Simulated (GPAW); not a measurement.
Computed results, one entry a study.

**Conductance along a series: a Bi chain with one atom pushed aside at constant bond length**

The cell holds 9 atoms: 9 Bi. Its edges and angles: a = 9.000 Å, b = 9.000 Å, c = 26.069 Å, α = 90.0°, β = 90.0°, γ = 90.0°. Regions: left lead, 4 atoms (4 Bi); channel, 1 atom (1 Bi); right lead, 4 atoms (4 Bi). Vacuum lies along a and b. The structure is stacked along c, and the current runs across the ab planes.

```
Bi
1.0
     9.00000    0.00000    0.00000
     0.00000    9.00000    0.00000
     0.00000    0.00000   26.06888
Bi
9
Direct
  0.50000 0.50000 0.05562
  0.50000 0.50000 0.16687
  0.50000 0.50000 0.27811
  0.50000 0.50000 0.38935
  0.53333 0.50000 0.50000
  0.50000 0.50000 0.61065
  0.50000 0.50000 0.72189
  0.50000 0.50000 0.83313
  0.50000 0.50000 0.94438
```

| Quantity | Value |
| --- | --- |
| method | GPAW LCAO, PAW setups; Landauer transmission from Green's functions with principal layers (ASE), zero bias |
| program | GPAW 26.7.0 |
| settings of one run | offset 0.3 Å, DZP basis, RPBE, grid spacing 0.2 Å, smearing width 0.1 eV, energies (-2, 2, 0.05) eV, broadening 0.0001 eV, 19 k-points along the leads, period 5.8 Å, temperature 77 K, bias (0.1, 0.2, 0.5, 1, 1.5, 2) V |
| cost | 5 runs, 1.8 min in all on 1 thread of Arm Neoverse V2, shared host (the runs of this entry) |
| notes | The geometry was built from estimated bond lengths and not relaxed, so the numbers describe this model structure. The run had no spin polarisation, so a magnetic state, which chains and small molecules with open shells often have, wasn’t tested. Spin-orbit coupling is left out, which matters for the heavy atoms here. The currents use the zero-bias T(E) throughout, which holds only while the bias is small against the distance to the nearest feature. |
| conductance, first and last member | 3.00 and 2.83 G₀ |
| largest and smallest | 3.00 and 2.83 G₀ |

As the sideways shift goes from 0.3 to 1.2 Å, the conductance goes from 3.00 to 2.83 G₀. The conductance falls at every step of the series.

[Logs are printed without paths, hosts, clocks, repeated set-up lines and the standing remarks that a program may print on its own settings, such as how far it seeks lower states.]

[Hosts, paths, dates, database ids (printed as entryN), source tags and the programs' standing remarks are cut or masked in the printed files.]
